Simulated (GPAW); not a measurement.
# STM contrast on 1T-NiTe2 monolayer, part 2 of 2

Aim: Tersoff-Hamann images of 1T-NiTe2 monolayer at several biases.

GPAW 26.7.0; GPAW, PAW setups; layer in a repeated cell with vacuum, relaxation of atoms and in-plane cell (the session's first sound run).

So far. Step 2 (Relaxing the atoms): The relaxation lowered the energy of the cell by 0.100 eV (energies extrapolated to zero smearing; the optimiser's log prints free energies). The largest force left on a free atom is 0.011 eV/Å.

### Step 3. Plane waves, PBE

With the geometry fixed, the planar mean of the potential gives the vacuum level on each side.

This step: GPAW, PAW setups; slab in vacuum (GPAW 26.7.0).

The cell differs from the one that the last finished run ended in (c 20.504 → 20.752 Å).

run.py

```python
import json
import numpy as np
from ase import Atoms
from ase.dft.stm import STM
from gpaw import GPAW, PW

slab = Atoms(
    ['Te', 'Ni', 'Te'],
    positions=[
        [1.88181, 1.08646, 9.00000],
        [0.00000, -0.00000, 10.37575],
        [-0.00000, 2.17292, 11.75151]],
    cell=[[3.76362, 0.0, 0.0], [-1.88181, 3.25939, 0.0], [0.0, 0.0, 20.7515]],
    pbc=[True, True, False])

slab.calc = GPAW(mode=PW(400), xc='PBE', kpts={'size': (9, 9, 1), 'gamma': True},
                 occupations={'name': 'fermi-dirac', 'width': 0.05}, nbands='160%',
                 convergence={'density': 1e-05}, maxiter=200,
                 poissonsolver={'dipolelayer': 'xy'},
                 symmetry={'tolerance': 1e-3}, txt='slab.txt')
result = {}
energy = slab.get_potential_energy()
fermi = slab.calc.get_fermi_level()
v = slab.calc.get_electrostatic_potential().mean((0, 1)) - fermi
n = slab.calc.get_pseudo_density().mean((0, 1))
L = slab.cell[2, 2]
z = np.arange(len(v)) * L / len(v)
low, high = slab.positions[:, 2].min(), slab.positions[:, 2].max()
below, above = np.interp([low - 6.8, high + 6.8], z, v)
slopes = [np.interp(x, z, np.gradient(v, z)) for x in (low - 6.8, high + 6.8)]
eps = np.array([[slab.calc.get_eigenvalues(k, s) for k in range(len(slab.calc.get_ibz_k_points()))]
                for s in range(slab.calc.get_number_of_spins())]) - fermi
top, bottom = eps[eps < 0].max(), eps[eps > 0].min()
dipole = slab.get_dipole_moment()[2]
print(f'energy {energy:.4f} eV, Fermi level {fermi:.4f} eV, dipole {dipole:.5f} e A')
print(f'potential 6.8 A off the faces, from the Fermi level: lower {below:.4f} eV, upper {above:.4f} eV')
print(f'slope of the potential there: lower {slopes[0]:.5f}, upper {slopes[1]:.5f} eV/A')
print(f'nearest levels on the mesh: {top:.4f} and {bottom:.4f} eV')
print('magnetic moment', round(slab.get_magnetic_moment(), 3))
result.update(energy=energy, fermi=fermi, dipole=dipole, below=below, above=above, slopes=slopes, edges=[top, bottom],
              z=z.tolist(), v=v.tolist(), n=n.tolist(), positions=slab.positions.tolist(),
              forces=slab.get_forces(apply_constraint=False).tolist(), moments=slab.get_magnetic_moments().tolist())

# Images need the states of the whole zone, up to time reversal
slab.calc = slab.calc.fixed_density(symmetry={'point_group': False}, txt='states.txt', nbands='250%',
                                    convergence={'bands': 'CBM+1.8'})
stm = STM(slab)
result['stm'] = []
for bias in [-2.0, -1.0, 1.5]:
    height = high + 3.0
    current = stm.get_averaged_current(bias, height)
    x, y, h = stm.scan(bias, current)
    i, f = divmod(height / L * stm.ldos.shape[2], 1)
    I = abs((1 - f) * stm.ldos[:, :, int(i)] + f * stm.ldos[:, :, int(i) + 1])
    print(f'bias {bias} V: mean current at 3.0 A {current:.4e}, corrugation {np.ptp(h):.4f} A')
    result['stm'].append(dict(bias=bias, current=current, h=(h - high).tolist(), I=I.tolist()))
json.dump(result, open('result.json', 'w'))
```

Started as:

```console
$ OMP_NUM_THREADS=1 OPENBLAS_NUM_THREADS=1 python run.py
```

The program printed:

```text
energy -14.1340 eV, Fermi level -1.1668 eV, dipole -0.00049 e A
potential 6.8 A off the faces, from the Fermi level: lower 4.4646 eV, upper 4.4634 eV
slope of the potential there: lower 0.00009, upper -0.00009 eV/A
nearest levels on the mesh: -0.0531 and 0.0694 eV
magnetic moment 0.0
bias -2.0 V: mean current at 3.0 A 2.4983e-04, corrugation 0.5165 A
bias -1.0 V: mean current at 3.0 A 1.6971e-04, corrugation 0.4046 A
bias 1.5 V: mean current at 3.0 A 2.9233e-04, corrugation 0.4853 A
```

The job ended after 2 min (1 thread of Arm Neoverse V2, shared host; peak memory 0.38 GiB).

This step gave:

| Property | Result |
| --- | --- |
| dipole along the normal | -4.93e-4 e·Å |
| levels nearest the Fermi level on the mesh | -0.05306, 0.06943 eV from the Fermi level |
| upper work function | 4.463 eV |
| lower work function | 4.465 eV |
| corrugation -2 | 0.5165 Å |
| corrugation -1 | 0.4046 Å |
| corrugation 1.5 | 0.4853 Å |

Electrostatic potential energy of an electron (without an applied field's), less the Fermi level, planar mean against z:

```
z (Å)  electrostatic potential energy of an electron (without an applied field's), less the Fermi level, planar mean (eV)
  0.0                                                                                                                4.46
  0.5                                                                                                                4.46
  1.0                                                                                                                4.46
  1.5                                                                                                                4.46
  2.0                                                                                                                4.46
  2.5                                                                                                                4.46
  3.0                                                                                                                4.46
  3.5                                                                                                                4.46
  4.0                                                                                                                4.46
  4.5                                                                                                                4.46
  5.0                                                                                                                4.46
  5.5                                                                                                                4.46
  6.0                                                                                                                4.45
  6.5                                                                                                                4.39
  7.0                                                                                                                4.20
  7.5                                                                                                                3.48
  8.0                                                                                                               0.798
  8.5                                                                                                               -8.01
  9.0                                                                                                               -18.2
  9.5                                                                                                               -9.66
 10.0                                                                                                               -6.35
 10.5                                                                                                               -7.87
 11.0                                                                                                               -6.29
 11.5                                                                                                               -15.3
 12.0                                                                                                               -14.8
 12.5                                                                                                               -2.56
 13.0                                                                                                                2.55
 13.5                                                                                                                3.96
 14.0                                                                                                                4.33
 14.5                                                                                                                4.43
 15.0                                                                                                                4.45
 15.5                                                                                                                4.46
 16.0                                                                                                                4.46
 16.5                                                                                                                4.46
 17.0                                                                                                                4.46
 17.5                                                                                                                4.46
 18.0                                                                                                                4.46
 18.5                                                                                                                4.46
 19.0                                                                                                                4.46
 19.5                                                                                                                4.46
 20.0                                                                                                                4.46
 20.5                                                                                                                4.46
```

The pseudo valence density, planar mean oscillates, so the rows of the table below give means over windows of 1 Å about each position, cut where the curve ends. Its maxima inside the range that stand out by 2 % of the span (Å: e/Å³): 8.4: 0.261, 10.4: 1.79, 12.3: 0.261. Its minima: 9.1: 0.124, 11.7: 0.124.

The pseudo valence density, planar mean by z; means over each step:

```
z (Å)  pseudo valence density, planar mean (e/Å³)
    5                                      7.7e-5
    6                                      9.7e-4
    7                                      0.0142
    8                                       0.142
    9                                       0.209
   10                                       0.970
   11                                       0.652
   12                                       0.195
   13                                      0.0907
   14                                     0.00733
   15                                      5.1e-4
   16                                      4.1e-5
```

Tip height over the top atom over a1 and a2. Sample bias -2 V, constant current at the mean current 3.0 Å over the top atom.

Values in Å, 12 rows by 16 columns, each cell a mean:
```
2.73 2.79 2.87 2.94 3.01 3.06 3.09 3.11 3.11 3.09 3.05 2.99 2.92 2.84 2.77 2.72
2.81 2.88 2.96 3.03 3.09 3.13 3.14 3.15 3.14 3.11 3.06 3.00 2.92 2.85 2.78 2.76
2.91 2.99 3.06 3.11 3.15 3.18 3.19 3.18 3.15 3.12 3.06 2.99 2.91 2.86 2.83 2.85
2.98 3.06 3.11 3.15 3.18 3.20 3.20 3.18 3.15 3.10 3.04 2.97 2.91 2.87 2.87 2.91
3.04 3.10 3.14 3.17 3.19 3.19 3.18 3.15 3.11 3.06 2.99 2.93 2.90 2.89 2.91 2.96
3.06 3.11 3.14 3.16 3.16 3.16 3.14 3.11 3.07 3.01 2.95 2.91 2.89 2.90 2.93 2.99
3.05 3.08 3.10 3.11 3.11 3.10 3.07 3.03 2.98 2.93 2.90 2.88 2.89 2.91 2.94 2.99
3.01 3.03 3.04 3.05 3.04 3.02 2.99 2.96 2.92 2.89 2.88 2.87 2.88 2.90 2.93 2.97
2.92 2.93 2.93 2.93 2.92 2.92 2.91 2.90 2.89 2.88 2.88 2.88 2.89 2.89 2.90 2.91
2.85 2.84 2.85 2.85 2.86 2.87 2.88 2.90 2.90 2.91 2.91 2.90 2.89 2.88 2.87 2.85
2.74 2.74 2.76 2.80 2.84 2.89 2.92 2.95 2.96 2.96 2.95 2.93 2.90 2.86 2.81 2.77
2.70 2.72 2.77 2.84 2.90 2.95 3.00 3.03 3.04 3.03 3.00 2.96 2.91 2.85 2.78 2.72
```
Columns: a1 from 0 to 0.944; rows upwards: a2 from 0 to 0.944.

Local density of states summed over the bias window over a1 and a2. Sample bias -2 V, constant height 3.0 Å over the top atom.

Values in units of 1e-4 arbitrary, 12 rows by 16 columns, each cell a mean:
```
1.5 1.7 1.9 2.2 2.6 2.9 3.1 3.3 3.3 3.1 2.8 2.4 2.1 1.8 1.6 1.5
1.7 2.0 2.3 2.7 3.1 3.5 3.7 3.8 3.6 3.3 2.9 2.5 2.1 1.8 1.7 1.6
2.1 2.4 2.9 3.4 3.8 4.1 4.2 4.1 3.8 3.4 2.9 2.4 2.1 1.9 1.8 1.8
2.4 2.8 3.3 3.8 4.2 4.4 4.4 4.1 3.7 3.2 2.8 2.3 2.1 1.9 1.9 2.1
2.7 3.2 3.6 4.0 4.2 4.3 4.1 3.8 3.3 2.9 2.5 2.2 2.0 2.0 2.1 2.3
2.9 3.2 3.6 3.8 3.9 3.9 3.7 3.3 2.9 2.5 2.2 2.1 2.0 2.0 2.2 2.5
2.8 3.0 3.2 3.3 3.3 3.2 3.0 2.7 2.4 2.2 2.0 2.0 2.0 2.1 2.2 2.5
2.5 2.7 2.8 2.8 2.7 2.6 2.5 2.3 2.1 2.0 1.9 1.9 2.0 2.0 2.2 2.3
2.1 2.2 2.2 2.2 2.1 2.1 2.0 2.0 2.0 2.0 1.9 2.0 2.0 2.0 2.0 2.1
1.8 1.8 1.8 1.8 1.9 1.9 2.0 2.0 2.0 2.1 2.1 2.0 2.0 1.9 1.9 1.9
1.6 1.5 1.6 1.7 1.8 2.0 2.1 2.3 2.3 2.3 2.3 2.2 2.0 1.9 1.7 1.6
1.5 1.5 1.6 1.8 2.0 2.3 2.5 2.7 2.7 2.7 2.5 2.3 2.1 1.8 1.6 1.5
```
Columns: a1 from 0 to 0.944; rows upwards: a2 from 0 to 0.944.

Tip height over the top atom over a1 and a2. Sample bias -1 V, constant current at the mean current 3.0 Å over the top atom.

Values in Å, 12 rows by 16 columns, each cell a mean:
```
2.80 2.84 2.89 2.95 3.01 3.05 3.08 3.09 3.09 3.08 3.04 2.99 2.93 2.88 2.82 2.79
2.85 2.91 2.97 3.03 3.08 3.11 3.13 3.13 3.12 3.10 3.06 3.00 2.93 2.88 2.84 2.82
2.93 2.99 3.05 3.10 3.13 3.15 3.16 3.15 3.13 3.10 3.05 2.99 2.93 2.89 2.87 2.88
2.98 3.05 3.10 3.13 3.16 3.17 3.17 3.16 3.13 3.09 3.04 2.97 2.92 2.90 2.90 2.93
3.04 3.09 3.12 3.15 3.16 3.16 3.15 3.13 3.10 3.05 3.00 2.94 2.92 2.91 2.93 2.97
3.05 3.09 3.12 3.14 3.14 3.14 3.12 3.10 3.06 3.01 2.96 2.92 2.91 2.92 2.95 2.99
3.04 3.07 3.09 3.10 3.10 3.09 3.06 3.03 2.98 2.94 2.92 2.90 2.91 2.92 2.95 3.00
3.01 3.03 3.04 3.04 3.03 3.02 2.99 2.96 2.93 2.91 2.90 2.90 2.91 2.92 2.94 2.97
2.94 2.94 2.95 2.94 2.94 2.93 2.92 2.92 2.91 2.91 2.90 2.90 2.91 2.91 2.92 2.93
2.88 2.88 2.88 2.88 2.89 2.90 2.91 2.92 2.92 2.92 2.92 2.92 2.91 2.90 2.89 2.89
2.81 2.80 2.82 2.85 2.88 2.91 2.94 2.96 2.97 2.97 2.96 2.94 2.92 2.89 2.86 2.82
2.78 2.79 2.83 2.87 2.92 2.96 3.00 3.02 3.03 3.03 3.00 2.97 2.93 2.88 2.83 2.79
```
Columns: a1 from 0 to 0.944; rows upwards: a2 from 0 to 0.944.

Local density of states summed over the bias window over a1 and a2. Sample bias -1 V, constant height 3.0 Å over the top atom.

Ten even steps from '0' (1.13 × 1e-4 arbitrary) to '9' (2.69 × 1e-4 arbitrary):
```
001123455554321100
011245667665421100
112456788765421100
124568898865421111
235689999865321111
346789998764321112
456899998654321123
457889887543221223
456788765432211223
456666654322111223
445555443221111223
334443332211111223
222222222111111222
111111111111111111
111111112222221111
000011122222221110
000011233333321100
000112344444321100
```
Columns: a1 from 0 to 0.944; rows upwards: a2 from 0 to 0.944.

Tip height over the top atom over a1 and a2. Sample bias 1.5 V, constant current at the mean current 3.0 Å over the top atom.

Values in Å, 12 rows by 16 columns, each cell a mean:
```
2.86 2.89 2.93 2.98 3.03 3.07 3.09 3.10 3.10 3.09 3.06 3.02 2.96 2.92 2.88 2.85
2.89 2.94 3.00 3.06 3.10 3.13 3.15 3.15 3.14 3.12 3.08 3.03 2.97 2.91 2.88 2.87
2.95 3.02 3.08 3.13 3.16 3.19 3.20 3.19 3.16 3.13 3.08 3.02 2.95 2.90 2.88 2.90
2.99 3.06 3.12 3.16 3.19 3.21 3.21 3.19 3.15 3.11 3.05 2.98 2.92 2.88 2.89 2.92
3.03 3.10 3.14 3.17 3.20 3.20 3.18 3.15 3.11 3.05 2.97 2.91 2.87 2.86 2.89 2.94
3.04 3.10 3.14 3.16 3.17 3.17 3.14 3.11 3.05 2.97 2.90 2.85 2.82 2.84 2.89 2.96
3.03 3.08 3.11 3.12 3.12 3.10 3.07 3.01 2.94 2.87 2.81 2.77 2.78 2.83 2.89 2.96
3.01 3.05 3.07 3.07 3.06 3.03 2.98 2.92 2.86 2.80 2.75 2.74 2.77 2.83 2.89 2.94
2.95 2.97 2.98 2.98 2.95 2.93 2.89 2.85 2.81 2.77 2.76 2.77 2.80 2.84 2.89 2.92
2.91 2.92 2.92 2.91 2.90 2.88 2.87 2.85 2.83 2.83 2.83 2.83 2.85 2.86 2.88 2.90
2.86 2.86 2.87 2.88 2.89 2.90 2.91 2.92 2.92 2.92 2.92 2.91 2.90 2.89 2.88 2.87
2.84 2.85 2.87 2.90 2.93 2.96 2.99 3.01 3.01 3.01 2.99 2.96 2.93 2.91 2.88 2.85
```
Columns: a1 from 0 to 0.944; rows upwards: a2 from 0 to 0.944.

Local density of states summed over the bias window over a1 and a2. Sample bias 1.5 V, constant height 3.0 Å over the top atom.

Values in units of 1e-4 arbitrary, 12 rows by 16 columns, each cell a mean:
```
2.2 2.3 2.6 2.8 3.1 3.4 3.6 3.8 3.7 3.6 3.3 3.0 2.7 2.5 2.3 2.2
2.4 2.6 3.0 3.4 3.7 4.1 4.3 4.3 4.2 3.9 3.6 3.1 2.8 2.5 2.3 2.2
2.6 3.0 3.5 4.0 4.4 4.7 4.8 4.7 4.4 4.0 3.5 3.0 2.6 2.4 2.3 2.4
2.9 3.4 3.9 4.4 4.8 4.9 4.9 4.7 4.3 3.8 3.3 2.8 2.5 2.3 2.3 2.5
3.1 3.7 4.2 4.6 4.8 4.9 4.7 4.4 3.8 3.3 2.8 2.4 2.2 2.2 2.3 2.6
3.2 3.7 4.1 4.4 4.6 4.5 4.2 3.8 3.3 2.8 2.4 2.1 2.0 2.1 2.3 2.7
3.1 3.5 3.8 4.0 3.9 3.7 3.4 3.0 2.6 2.2 2.0 1.9 1.9 2.0 2.3 2.7
3.0 3.2 3.4 3.4 3.3 3.1 2.8 2.5 2.2 1.9 1.8 1.8 1.9 2.0 2.3 2.6
2.7 2.8 2.8 2.8 2.7 2.5 2.3 2.1 2.0 1.9 1.8 1.9 2.0 2.1 2.3 2.5
2.4 2.5 2.5 2.4 2.4 2.3 2.2 2.1 2.1 2.0 2.0 2.1 2.1 2.2 2.3 2.4
2.2 2.2 2.2 2.3 2.3 2.4 2.4 2.5 2.5 2.5 2.5 2.4 2.4 2.3 2.3 2.2
2.2 2.2 2.3 2.4 2.6 2.7 2.9 3.0 3.0 3.0 2.9 2.7 2.6 2.4 2.3 2.2
```
Columns: a1 from 0 to 0.944; rows upwards: a2 from 0 to 0.944.

The potential is flat to 8.5e-5 eV/Å where it is read, so the vacuum is wide enough.

### Step 4. A changed run

One more run, with changed settings.

run.py, as its differences from that of step 3:

```diff
@@ -3,3 +3,2 @@
 from ase import Atoms
-from ase.dft.stm import STM
 from gpaw import GPAW, PW
@@ -15,5 +14,5 @@
 
-slab.calc = GPAW(mode=PW(400), xc='PBE', kpts={'size': (9, 9, 1), 'gamma': True},
+slab.calc = GPAW(mode=PW(400), xc='PBE', kpts={'size': (1, 1, 1), 'gamma': True},
                  occupations={'name': 'fermi-dirac', 'width': 0.05}, nbands='160%',
-                 convergence={'density': 1e-05}, maxiter=200,
+                 convergence={'density': 1e-05}, maxiter=100,
                  poissonsolver={'dipolelayer': 'xy'},
@@ -42,16 +41,2 @@
               forces=slab.get_forces(apply_constraint=False).tolist(), moments=slab.get_magnetic_moments().tolist())
-
-# Images need the states of the whole zone, up to time reversal
-slab.calc = slab.calc.fixed_density(symmetry={'point_group': False}, txt='states.txt', nbands='250%',
-                                    convergence={'bands': 'CBM+1.8'})
-stm = STM(slab)
-result['stm'] = []
-for bias in [-2.0, -1.0, 1.5]:
-    height = high + 3.0
-    current = stm.get_averaged_current(bias, height)
-    x, y, h = stm.scan(bias, current)
-    i, f = divmod(height / L * stm.ldos.shape[2], 1)
-    I = abs((1 - f) * stm.ldos[:, :, int(i)] + f * stm.ldos[:, :, int(i) + 1])
-    print(f'bias {bias} V: mean current at 3.0 A {current:.4e}, corrugation {np.ptp(h):.4f} A')
-    result['stm'].append(dict(bias=bias, current=current, h=(h - high).tolist(), I=I.tolist()))
 json.dump(result, open('result.json', 'w'))
```

The program printed:

```text
energy -2.8729 eV, Fermi level -1.5016 eV, dipole -0.00049 e A
potential 6.8 A off the faces, from the Fermi level: lower 5.3837 eV, upper 5.3825 eV
slope of the potential there: lower 0.00008, upper -0.00008 eV/A
nearest levels on the mesh: -0.5421 and 0.5421 eV
magnetic moment 0.0
```

Wall time 4.2 s (1 thread); peak memory 0.17 GiB.

The run finished. A setting was moved off its sound value on purpose, so it serves as a test and not as the result.

The fault put into the input: one k-point (kpts = [1, 1]).

The two runs compared:

```
                quantity  this run  sound run  difference
upper work function (eV)    5.3825     4.4634       0.919
lower work function (eV)    5.3837     4.4646       0.919
```

The two runs differ clearly in the upper work function: 5.38 eV against 4.46 eV.

### Step 5. What came out

```
work function, both faces : 4.46 eV
dipole along the normal   : -4.9e-4 e Å, near the numerical noise
corrugation at -2 V       : 0.516 Å
corrugation at -1 V       : 0.405 Å
corrugation at 1.5 V      : 0.485 Å
```

What this shows: The corrugation at constant current is largest at -2 V, where the tip height varies by 0.52 Å over the cell. Negative sample bias images filled states, positive bias empty ones. The images are of Tersoff-Hamann type: an s-wave tip, no tip-sample forces, heights closer than in a microscope. The small printed dipole stands for a step of 7.3 meV from the lower to the upper face, and the probes find -1.3 meV; values this small are near the numerical noise of both. The runs had no spin polarisation, so a magnetic state, which thin layers of d-metal atoms can have, wasn't tested. The layer's cell and atoms come from the relaxation; spin-orbit coupling and temperature are left out.

[Logs are printed without paths, hosts, clocks, repeated set-up lines and the standing remarks that a program may print on its own settings, such as how far it seeks lower states.]

[Hosts, paths, dates, database ids (printed as entryN), source tags and the programs' standing remarks are cut or masked in the printed files.]
